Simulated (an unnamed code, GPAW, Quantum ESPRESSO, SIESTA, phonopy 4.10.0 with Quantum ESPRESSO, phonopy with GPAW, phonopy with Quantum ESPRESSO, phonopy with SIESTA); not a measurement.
**K3SI (Pm-3m): modes at Γ in several programs**

Is this structure of K3SI (Pm-3m) stable at the zone centre, and do the programs agree?

Calculated with Quantum ESPRESSO 7.5; DFT LDA, scalar-relativistic, plane waves, PseudoDojo norm-conserving pseudopotentials (first level).

The structure was built from a prototype and need not be the compound's stable phase.

## (1) The structure

Symmetry: Pm-3m, No. 221, cubic system. The conventional cell has a = 6.569 Å, b = 6.569 Å, c = 6.569 Å, α = 90.00°, β = 90.00°, γ = 90.00°. I has 12 K at 4.64 Å nearest. S has 6 K at 3.28 Å nearest. K has 2 S at 3.28 Å nearest. Farther neighbours and most contacts between anions are not listed.

## (2) A first look

A cheap run with smearing and empty bands tells whether the crystal has a gap, which sets the smearing width and the k meshes later on.

This step: DFT LDA, scalar-relativistic, plane waves, PAW; PAW set soft_1 (unnamed code).

File input.yaml:

```yaml
crystal:
  lattice:
    - [6.5688, 0.0, 0.0]
    - [0.0, 6.5688, 0.0]
    - [0.0, 0.0, 6.5688]
  atoms:
    - { symbol: I, position: [0.0, 0.0, 0.0] }
    - { symbol: S, position: [0.5, 0.5, 0.5] }
    - { symbol: K, position: [0.5, 0.5, 0.0] }
    - { symbol: K, position: [0.5, 0.0, 0.5] }
    - { symbol: K, position: [0.0, 0.5, 0.5] }
kpoints:
  mp_grid: { grid: [4, 4, 4] }
hamiltonian:
  xc: lda
  pseudopotentials: { kind: paw, paw: { folder: soft_1 }, xc_functional: pbe }
scf:
  occupations: { method: gaussian, width: 0.1 }
output:
  forces: true
  stress: true
  eigenvalues: true
```

Launch:

```bash
dft run input.yaml --threads 4 --pin off --max-ram 9216MiB --backend cpu --events-out ev --progress --plain --runs-dir out
```

Numbers of over 12 decimals in the logs are rounded to 6 here.

The program printed:

```text
Engine: dft, aarch64-unknown-linux-gnu
Pseudopotentials: kind: paw
Pseudopotential: I, paw, valence charge 17, recommended cutoff 420 eV (normal), soft_1/I.paw
Pseudopotential: S, paw, valence charge 6, recommended cutoff 420 eV (normal), soft_1/S.paw
Pseudopotential: K, paw, valence charge 9, recommended cutoff 420 eV (normal), soft_1/K.paw
Functional definition: SPW92
  exchange = slater_x
  correlation = pw_c
Crystal: 5 atoms, lattice volume = 283.438 Å³
Basis set: ecut = 420 eV, 5497 PW (Γ)
Bands: 30, of which v1, the nominal top of the filled ones, is band 25 counted from 1 (24 counted from 0)
Symmetry: 48 space group operations
Space group: Pm-3m (ITA 221), of the structure as read, at distance tolerance 6.6e-5 Å
k-points: 10 of 64
Non-local potential: I, projectors of the file, l = 0: 2, l = 1: 2, l = 2: 2, l = 3: 1
Non-local potential: S, projectors of the file, l = 0: 2, l = 1: 2, l = 2: 1
[...]
Σ components = -12719.089267   (vs F -12719.089267, Δ=0.00e0)
--- Forces (eV/Å), atoms counted from 1 ---
  atom   1  I     -0.00000000     0.00000000    -0.00000000
  atom   2  S      0.00000000    -0.00000000     0.00000000
  atom   3  K      0.00000000     0.00000000     0.00000000
  atom   4  K      0.00000000    -0.00000000    -0.00000000
  atom   5  K      0.00000000     0.00000000    -0.00000000
  max |Σ_I F_I| component: 1.27e-28 eV/Å
--- Stress (GPa, compression-positive) ---
       -2.572714      -0.000000       0.000000
       -0.000000      -2.572714       0.000000
        0.000000       0.000000      -2.572714
  P = ⅓ Tr σ = -2.5727 GPa (-25.727 kbar)
--- Band table (eV; the first three rows and the last of 10) ---
  k-point 0: bands = [... 21 lower, -0.6976, 0.6737, 0.6737, 0.6737, 2.0329, 4.0504, 4.0504, 5.2091]
  k-point 1: bands = [... 21 lower, -0.6923, 0.4068, 0.6458, 0.6458, 2.5114, 4.1401, 4.2912, 5.3524]
  k-point 2: bands = [... 21 lower, -0.6868, 0.1952, 0.6182, 0.6182, 3.3324, 3.6102, 4.7000, 5.5761]
  k-point 9: bands = [... 21 lower, -0.7920, 0.1784, 0.1784, 0.1784, 4.5117, 4.5117, 4.5117, 4.9853]
[key lines of the parts left out:]
SCF converged after 10 iterations
Free energy (F): -12719.089267 eV
Fermi energy:    1.357578 eV
```

Run time: 2.8 s. Hardware: 4 threads of Arm Neoverse N1, shared host; peak memory 0.53 GiB.

Worked out from the results:

- pressure: -2.573 GPa
- gap on the k-mesh: 1.359 eV
- volume per atom: 56.69 Å³

A gap of 1.4 eV opens on this mesh, so the crystal is taken as an insulator; the start stands at -2.6 GPa.

## (3) Relaxing the cell, Quantum ESPRESSO LDA

A level has its own equilibrium cell, which is sought here; levels that aren't relaxed below take the first one's cell. Plane waves with PseudoDojo NC potentials: the basis doesn't move with the atoms and converges with the cutoff.

This step: DFT LDA, scalar-relativistic, plane waves, PseudoDojo norm-conserving pseudopotentials (Quantum ESPRESSO 7.5).

File relax.py:

```python
import os
import numpy as np
from ase.io import read, write
from ase.calculators.espresso import Espresso, EspressoProfile
from ase.constraints import FixSymmetry
from ase.optimize import BFGS
from ase.filters import FrechetCellFilter

def calculator(label):
    return Espresso(profile=EspressoProfile(command='mpirun -n 4 pw.x -nk 4', pseudo_dir=os.path.abspath('pseudo')), directory=label,
                    pseudopotentials={'I': 'I.upf', 'S': 'S.upf', 'K': 'K.upf'}, kpts=(4, 4, 4),
                    input_data=dict(ecutwfc=75.0, ecutrho=300.0, occupations='smearing', smearing='gaussian', degauss=0.002, conv_thr=1e-10,
                                    mixing_beta=0.7, electron_maxstep=200, tprnfor=True, tstress=True))

atoms = read('POSCAR')
atoms.set_constraint(FixSymmetry(atoms, symprec=1e-3))
atoms.calc = calculator('relax')
opt = BFGS(FrechetCellFilter(atoms), trajectory='relax.traj')
if not opt.run(fmax=0.002, steps=80):
    raise RuntimeError('relaxation not converged')
print('cell', atoms.cell.cellpar().round(4), 'volume per atom', round(atoms.get_volume() / len(atoms), 4))
```

File POSCAR:

```
I  S  K 
 1.0000000000000000
     6.5688000000000004    0.0000000000000000    0.0000000000000000
     0.0000000000000000    6.5688000000000004    0.0000000000000000
     0.0000000000000000    0.0000000000000000    6.5688000000000004
 I   S   K  
   1   1   3
Direct
  0.0000000000000000  0.0000000000000000  0.0000000000000000
  0.5000000000000000  0.5000000000000000  0.5000000000000000
  0.5000000000000000  0.5000000000000000  0.0000000000000000
  0.5000000000000000  0.0000000000000000  0.5000000000000000
  0.0000000000000000  0.5000000000000000  0.5000000000000000
```

Launch:

```bash
python relax.py
```

The program printed:

```text
[clock times left out]
Step          Energy          fmax
BFGS:    0    -3102.461648        0.911988
BFGS:    1    -3102.497072        0.901530
BFGS:    2    -3102.981710        0.702070
BFGS:    3    -3103.321564        0.415134
BFGS:    4    -3103.456948        0.016033
BFGS:    5    -3103.457097        0.002761
BFGS:    6    -3103.457104        0.000000
cell [ 5.8029  5.8029  5.8029 90.     90.     90.    ] volume per atom 39.0806
```

The steps of the relaxation:

```csv
step,energy less that of the first step (eV),volume (Å³)
1,0.0000,283.44
2,-0.0354,281.23
3,-0.5201,249.43
4,-0.8599,221.22
5,-0.9953,196.21
6,-0.9954,195.26
7,-0.9955,195.40
```

```csv
"conventional cell, symmetrised",before,after,change
a (Å),6.569,5.803,-11.7 %
b (Å),6.569,5.803,-11.7 %
c (Å),6.569,5.803,-11.7 %
volume (Å³/atom),56.69,39.08,-31.1 %
```

The relaxed structure:

```cif
data_structure
_symmetry_space_group_name_H-M 'P 1'
_symmetry_Int_Tables_number 1
_cell_length_a 5.8029
_cell_length_b 5.8029
_cell_length_c 5.8029
_cell_angle_alpha 90.000
_cell_angle_beta 90.000
_cell_angle_gamma 90.000
_cell_volume 195.40
loop_
_atom_site_label
_atom_site_type_symbol
_atom_site_fract_x
_atom_site_fract_y
_atom_site_fract_z
_atom_site_occupancy
I1 I 0.00000 0.00000 0.00000 1
S2 S 0.50000 0.50000 0.50000 1
K3 K 0.50000 0.50000 0.00000 1
K4 K 0.50000 0.00000 0.50000 1
K5 K 0.00000 0.50000 0.50000 1
```

Worked out from the results:

| Item | Value |
| --- | --- |
| volume per atom | 39.08 Å³ |

The cutoff is raised for this step, since the stress converges more slowly than the forces and a low one would shrink the cell.

## (4) Forces on displaced atoms, Quantum ESPRESSO LDA (own cell)

At the zone centre all cells move alike, so single atoms of the unit cell are moved, by 0.02 Å along the few directions that symmetry leaves unlike.

File forces.py:

```python
import os
import numpy as np
from ase.io import read, write
from ase.calculators.espresso import Espresso, EspressoProfile
from glob import glob

def calculator(label):
    return Espresso(profile=EspressoProfile(command='mpirun -n 4 pw.x -nk 4', pseudo_dir=os.path.abspath('pseudo')), directory=label,
                    pseudopotentials={'I': 'I.upf', 'S': 'S.upf', 'K': 'K.upf'}, kpts=(4, 4, 4),
                    input_data=dict(ecutwfc=64.0, ecutrho=256.0, occupations='smearing', smearing='gaussian', degauss=0.002, conv_thr=1e-10,
                                    mixing_beta=0.7, electron_maxstep=200, tprnfor=True, tstress=False))

forces = []
for name in sorted(glob('POSCAR-*')):
    atoms = read(name, format='vasp')
    atoms.calc = calculator(name.replace('POSCAR', 'disp'))
    forces.append(atoms.get_forces())
    print(name, 'energy', round(atoms.get_potential_energy(), 6), 'eV  largest force', round(float(abs(forces[-1]).max()), 5), 'eV/A', flush=True)
np.save('forces.npy', np.array(forces))
```

File POSCAR:

```
I  S  K 
 1.0000000000000000
     5.8028815000000025    0.0000000000000000    0.0000000000000000
     0.0000000000000000    5.8028815000000025    0.0000000000000000
     0.0000000000000000    0.0000000000000000    5.8028815000000025
 I   S   K  
   1   1   3
Direct
  0.0000000000000000  0.0000000000000000  0.0000000000000000
  0.5000000000000000  0.5000000000000000  0.5000000000000000
  0.5000000000000000  0.5000000000000000  0.0000000000000000
  0.5000000000000000  0.0000000000000000  0.5000000000000000
  0.0000000000000000  0.5000000000000000  0.5000000000000000
```

File displace.py:

```python
import phonopy
from phonopy.interface.calculator import read_crystal_structure, write_supercells_with_displacements

cell, info = read_crystal_structure('POSCAR', interface_mode='vasp')
ph = phonopy.Phonopy(cell, supercell_matrix=[1, 1, 1], primitive_matrix='P')
ph.generate_displacements(distance=0.02)
write_supercells_with_displacements('vasp', ph.supercell, ph.supercells_with_displacements)
ph.save('phonopy_disp.yaml')
print(len(ph.supercells_with_displacements), 'displaced supercells of', len(ph.supercell), 'atoms')
```

Launch:

```bash
python displace.py
python forces.py
```

The program printed:

```text
POSCAR-001 energy -3103.450076 eV  largest force 0.00614 eV/A
POSCAR-002 energy -3103.449239 eV  largest force 0.08416 eV/A
POSCAR-003 energy -3103.449567 eV  largest force 0.07253 eV/A
```

The largest force components lie between 0.0061 and 0.084 eV/Å.

## (5) Force constants by phonopy, Quantum ESPRESSO LDA (own cell)

Forces over shifts give the constants, symmetry fills in the rest, and the drift of the forces is removed so that the acoustic modes vanish at Γ.

File phonons.py:

```python
import numpy as np
import phonopy

ph = phonopy.load('phonopy_disp.yaml', produce_fc=False, is_nac=False)
f = np.load('forces.npy')
ph.forces = f - f.mean(axis=1, keepdims=True)
ph.produce_force_constants()
ph.symmetrize_force_constants()
ph.run_qpoints([[0, 0, 0]])
print('THz', np.round(ph.qpoints.frequencies[0], 3))
ph.set_irreps([0, 0, 0], degeneracy_tolerance=0.05)
ph.show_irreps()
```

Launch:

```bash
python phonons.py
```

The program printed:

```text
THz [-1.024 -1.024 -1.024 -0.828 -0.828 -0.828 -0.    -0.     0.     2.413
  2.413  2.413  7.753  7.753  7.753]

-------------------------------
  Irreducible representations
-------------------------------
q-point: [0. 0. 0.]
Point group: m-3m
Point group at q-point: m-3m

Original rotation matrices:

     1         2         3         4         5         6
 --------  --------  --------  --------  --------  --------
  1  0  0  -1  0  0   0 -1  0   0  1  0  -1  0  0   1  0  0
  0  1  0   0 -1  0   1  0  0  -1  0  0   0 -1  0   0  1  0
  0  0  1   0  0 -1   0  0  1   0  0 -1   0  0  1   0  0 -1

     7         8         9        10        11        12
 --------  --------  --------  --------  --------  --------
  0  1  0   0 -1  0   1  0  0  -1  0  0   0 -1  0   0  1  0
 -1  0  0   1  0  0   0 -1  0   0  1  0  -1  0  0   1  0  0
  0  0  1   0  0 -1   0  0 -1   0  0  1   0  0 -1   0  0  1

    13        14        15        16        17        18
 --------  --------  --------  --------  --------  --------
 -1  0  0   1  0  0   0  1  0   0 -1  0   0  0  1   0  0 -1
  0  1  0   0 -1  0   1  0  0  -1  0  0   1  0  0  -1  0  0
  0  0 -1   0  0  1   0  0 -1   0  0  1   0  1  0   0 -1  0

    19        20        21        22        23        24
 --------  --------  --------  --------  --------  --------
  0  0  1   0  0 -1   0  0  1   0  0 -1   0  0  1   0  0 -1
  0 -1  0   0  1  0  -1  0  0   1  0  0   0  1  0   0 -1  0
  1  0  0  -1  0  0   0 -1  0   0  1  0  -1  0  0   1  0  0

    25        26        27        28        29        30
 --------  --------  --------  --------  --------  --------
  0  0 -1   0  0  1   0  0 -1   0  0  1   0  0 -1   0  0  1
  1  0  0  -1  0  0   0 -1  0   0  1  0  -1  0  0   1  0  0
  0 -1  0   0  1  0  -1  0  0   1  0  0   0  1  0   0 -1  0

    31        32        33        34        35        36
 --------  --------  --------  --------  --------  --------
  0  0 -1   0  0  1   0  1  0   0 -1  0   1  0  0  -1  0  0
[...]
37        38        39        40        41        42
 --------  --------  --------  --------  --------  --------
[...]
43        44        45        46        47        48
 --------  --------  --------  --------  --------  --------
[...]
Transformation matrix:

 1.000  0.000  0.000
 0.000  1.000  0.000
 0.000  0.000  1.000

Rotation matrices after transformation matrix:

     E         i        C4        S4       C4^2       sgh
 --------  --------  --------  --------  --------  --------
[...]
C4        S4       C4^2       sgh       C2        sgd
 --------  --------  --------  --------  --------  --------
[...]
C4^2       sgh       C2        sgd       C3        S6
 --------  --------  --------  --------  --------  --------
[...]
C2        sgd       C3        S6        C4        S4
 --------  --------  --------  --------  --------  --------
[...]
C3        S6        C2        sgd       C3        S6
 --------  --------  --------  --------  --------  --------
[...]
C4        S4        C3        S6        C4        S4
 --------  --------  --------  --------  --------  --------
[...]
0  1  0   0 -1  0   0  0  1   0  0 -1   0  0  1   0  0 -1
  1  0  0  -1  0  0   1  0  0  -1  0  0   0 -1  0   0  1  0

    C3        S6        C2        sgd       C3        S6
 --------  --------  --------  --------  --------  --------
  0 -1  0   0  1  0  -1  0  0   1  0  0   0 -1  0   0  1  0
  0  0  1   0  0 -1   0  0  1   0  0 -1   0  0 -1   0  0  1
 -1  0  0   1  0  0   0  1  0   0 -1  0   1  0  0  -1  0  0

    C2        sgd       C3        S6        C4        S4
 --------  --------  --------  --------  --------  --------
 -1  0  0   1  0  0   0  1  0   0 -1  0   1  0  0  -1  0  0
  0  0 -1   0  0  1   0  0 -1   0  0  1   0  0 -1   0  0  1
  0 -1  0   0  1  0  -1  0  0   1  0  0   0  1  0   0 -1  0

Character table:

  1 (  -1.024): T1u
    ( 3,   0.0) ( 3, 180.0) ( 1,   0.0) ( 1, 180.0) ( 1, 180.0) ( 1,   0.0)
    ( 1,   0.0) ( 1, 180.0) ( 1, 180.0) ( 1,   0.0) ( 1, 180.0) ( 1,   0.0)
    ( 1, 180.0) ( 1,   0.0) ( 1, 180.0) ( 1,   0.0) ( 0,   0.0) ( 0,   0.0)
    ( 1, 180.0) ( 1,   0.0) ( 0,   0.0) ( 0,   0.0) ( 1,   0.0) ( 1, 180.0)
    ( 0,   0.0) ( 0,   0.0) ( 1, 180.0) ( 1,   0.0) ( 0,   0.0) ( 0,   0.0)
    ( 1,   0.0) ( 1, 180.0) ( 0,   0.0) ( 0,   0.0) ( 1,   0.0) ( 1, 180.0)
    ( 0,   0.0) ( 0,   0.0) ( 1, 180.0) ( 1,   0.0) ( 0,   0.0) ( 0,   0.0)
    ( 1, 180.0) ( 1,   0.0) ( 0,   0.0) ( 0,   0.0) ( 1,   0.0) ( 1, 180.0)

  4 (  -0.828): T2u
    ( 3,   0.0) ( 3, 180.0) ( 1, 180.0) ( 1,   0.0) ( 1, 180.0) ( 1,   0.0)
    ( 1, 180.0) ( 1,   0.0) ( 1, 180.0) ( 1,   0.0) ( 1,   0.0) ( 1, 180.0)
    ( 1, 180.0) ( 1,   0.0) ( 1,   0.0) ( 1, 180.0) ( 0,   0.0) ( 0,   0.0)
    ( 1,   0.0) ( 1, 180.0) ( 0,   0.0) ( 0,   0.0) ( 1, 180.0) ( 1,   0.0)
    ( 0,   0.0) ( 0,   0.0) ( 1,   0.0) ( 1, 180.0) ( 0,   0.0) ( 0,   0.0)
    ( 1, 180.0) ( 1,   0.0) ( 0,   0.0) ( 0,   0.0) ( 1, 180.0) ( 1,   0.0)
    ( 0,   0.0) ( 0,   0.0) ( 1,   0.0) ( 1, 180.0) ( 0,   0.0) ( 0,   0.0)
    ( 1,   0.0) ( 1, 180.0) ( 0,   0.0) ( 0,   0.0) ( 1, 180.0) ( 1,   0.0)

  7 (  -0.000): T1u
[...]
10 (   2.413): T1u
[...]
13 (   7.753): T1u
    ( 3,   0.0) ( 3, 180.0) ( 1,   0.0) ( 1, 180.0) ( 1, 180.0) ( 1,   0.0)
    ( 1,   0.0) ( 1, 180.0) ( 1, 180.0) ( 1,   0.0) ( 1, 180.0) ( 1,   0.0)
    ( 1, 180.0) ( 1,   0.0) ( 1, 180.0) ( 1,   0.0) ( 0,   0.0) ( 0,   0.0)
    ( 1, 180.0) ( 1,   0.0) ( 0,   0.0) ( 0,   0.0) ( 1,   0.0) ( 1, 180.0)
    ( 0,   0.0) ( 0,   0.0) ( 1, 180.0) ( 1,   0.0) ( 0,   0.0) ( 0,   0.0)
    ( 1,   0.0) ( 1, 180.0) ( 0,   0.0) ( 0,   0.0) ( 1,   0.0) ( 1, 180.0)
    ( 0,   0.0) ( 0,   0.0) ( 1, 180.0) ( 1,   0.0) ( 0,   0.0) ( 0,   0.0)
    ( 1, 180.0) ( 1,   0.0) ( 0,   0.0) ( 0,   0.0) ( 1,   0.0) ( 1, 180.0)
```

Worked out from the results:

- highest optical zone-centre mode (no LO-TO term): 258.6 cm⁻¹
- lowest optical zone-centre mode: -34.16 cm⁻¹

No LO-TO term; unit eigenvectors of the mass-weighted matrix. Modes at Γ, with each element's share of the kinetic energy (negative means imaginary):

```csv
mode,frequency (cm⁻¹),symmetry,I %,S %,K %
1,-34.2,T1u,45,0,54
2,-34.2,T1u,45,0,54
3,-34.2,T1u,45,0,54
4,-27.6,T2u,0,0,100
5,-27.6,T2u,0,0,100
6,-27.6,T2u,0,0,100
7,0.0,T1u,46,12,42
8,0.0,T1u,46,12,42
9,0.0,T1u,46,12,42
10,80.5,T1u,9,38,53
11,80.5,T1u,9,38,53
12,80.5,T1u,9,38,53
13,258.6,T1u,0,50,50
14,258.6,T1u,0,50,50
15,258.6,T1u,0,50,50
```

Displacements in mode 1 (-34.2 cm⁻¹), the largest set to 1:
```
I1  -0.18  0.02  0.73
S2   0.03  0.00 -0.14
K3   0.24 -0.02 -0.24
K4   0.24 -0.01 -1.00
K5   0.06 -0.02 -1.00
```

Displacements in mode 13 (258.6 cm⁻¹), the largest set to 1:
```
I1   0.00  0.00  0.00
S2   0.00 -1.00  0.06
K3   0.00 -0.05 -0.05
K4   0.00  0.91  0.00
K5   0.00 -0.05  0.00
```

The lowest optical mode at Γ is imaginary, 34i cm⁻¹.

## (6) The level's own cell, GPAW LDA

A level has its own equilibrium cell, which is sought here; levels that aren't relaxed below take the first one's cell. Plane waves don't move with the atoms and converge with the cutoff; the PAW setups add fixed atomic parts.

This step: DFT LDA, scalar-relativistic, plane waves, GPAW PAW setups (GPAW 26.7.0).

File relax.py:

```python
import os
import numpy as np
from ase.io import read, write
from gpaw import GPAW, PW, FermiDirac
from ase.constraints import FixSymmetry
from ase.optimize import BFGS
from ase.filters import FrechetCellFilter

def calculator(label):
    return GPAW(mode=PW(650), xc='LDA', kpts={'size': (4, 4, 4), 'gamma': True}, occupations=FermiDirac(0.01),
                convergence={'forces': 1e-4, 'density': 1e-7}, maxiter=200, txt=label + '.txt')

atoms = read('POSCAR')
atoms.set_constraint(FixSymmetry(atoms, symprec=1e-3))
atoms.calc = calculator('relax')
opt = BFGS(FrechetCellFilter(atoms), trajectory='relax.traj')
if not opt.run(fmax=0.002, steps=80):
    raise RuntimeError('relaxation not converged')
print('cell', atoms.cell.cellpar().round(4), 'volume per atom', round(atoms.get_volume() / len(atoms), 4))
```

POSCAR is that of step 4.

Launch:

```bash
mpirun -n 4 gpaw python relax.py
```

The program printed:

```text
[clock times left out]
Step          Energy          fmax
BFGS:    0      -16.667512        0.001304
cell [ 5.8029  5.8029  5.8029 90.     90.     90.    ] volume per atom 39.0806
cell [ 5.8029  5.8029  5.8029 90.     90.     90.    ] volume per atom 39.0806
cell [ 5.8029  5.8029  5.8029 90.     90.     90.    ] volume per atom 39.0806
cell [ 5.8029  5.8029  5.8029 90.     90.     90.    ] volume per atom 39.0806
```

Little changed from the start: no atom moved by 0.005 Å and no cell edge by 0.1 %.

Its volume is that of the first level within 0.05 %. The cutoff is raised for this step, since the stress converges more slowly than the forces and a low one would shrink the cell.

## (7) Forces on displaced atoms, GPAW LDA (own cell)

File forces.py:

```python
import os
import numpy as np
from ase.io import read, write
from gpaw import GPAW, PW, FermiDirac
from glob import glob
from ase.parallel import parprint, world

def calculator(label):
    return GPAW(mode=PW(500), xc='LDA', kpts={'size': (4, 4, 4), 'gamma': True}, occupations=FermiDirac(0.01),
                convergence={'forces': 1e-4, 'density': 1e-7}, maxiter=200, txt=label + '.txt')

forces = []
for name in sorted(glob('POSCAR-*')):
    atoms = read(name, format='vasp')
    atoms.calc = calculator(name.replace('POSCAR', 'disp'))
    forces.append(atoms.get_forces())
    parprint(name, 'energy', round(atoms.get_potential_energy(), 6), 'eV  largest force', round(float(abs(forces[-1]).max()), 5), 'eV/A', flush=True)
if world.rank == 0:
    np.save('forces.npy', np.array(forces))
```

POSCAR is that of step 6.

displace.py is that of step 4.

Launch:

```bash
python displace.py
mpirun -n 4 gpaw python forces.py
```

The program printed:

```text
POSCAR-001 energy -16.64662 eV  largest force 0.00616 eV/A
POSCAR-002 energy -16.645781 eV  largest force 0.08435 eV/A
POSCAR-003 energy -16.646111 eV  largest force 0.07257 eV/A
```

Numbers from this step:

- net force left over, by displaced cell: 0, 3.00e-5, 5.00e-5 eV/Å

The largest force components lie between 0.0062 and 0.084 eV/Å.

(Continued in part 2 of 2.)

[Host names and launcher messages were left out of these logs when they were recorded.]

[Logs are printed without paths, hosts, clocks, repeated set-up lines and the standing remarks that a program may print on its own settings, such as how far it seeks lower states.]

[Hosts, paths, dates, database ids (printed as entryN), source tags and the programs' standing remarks are cut or masked in the printed files.]
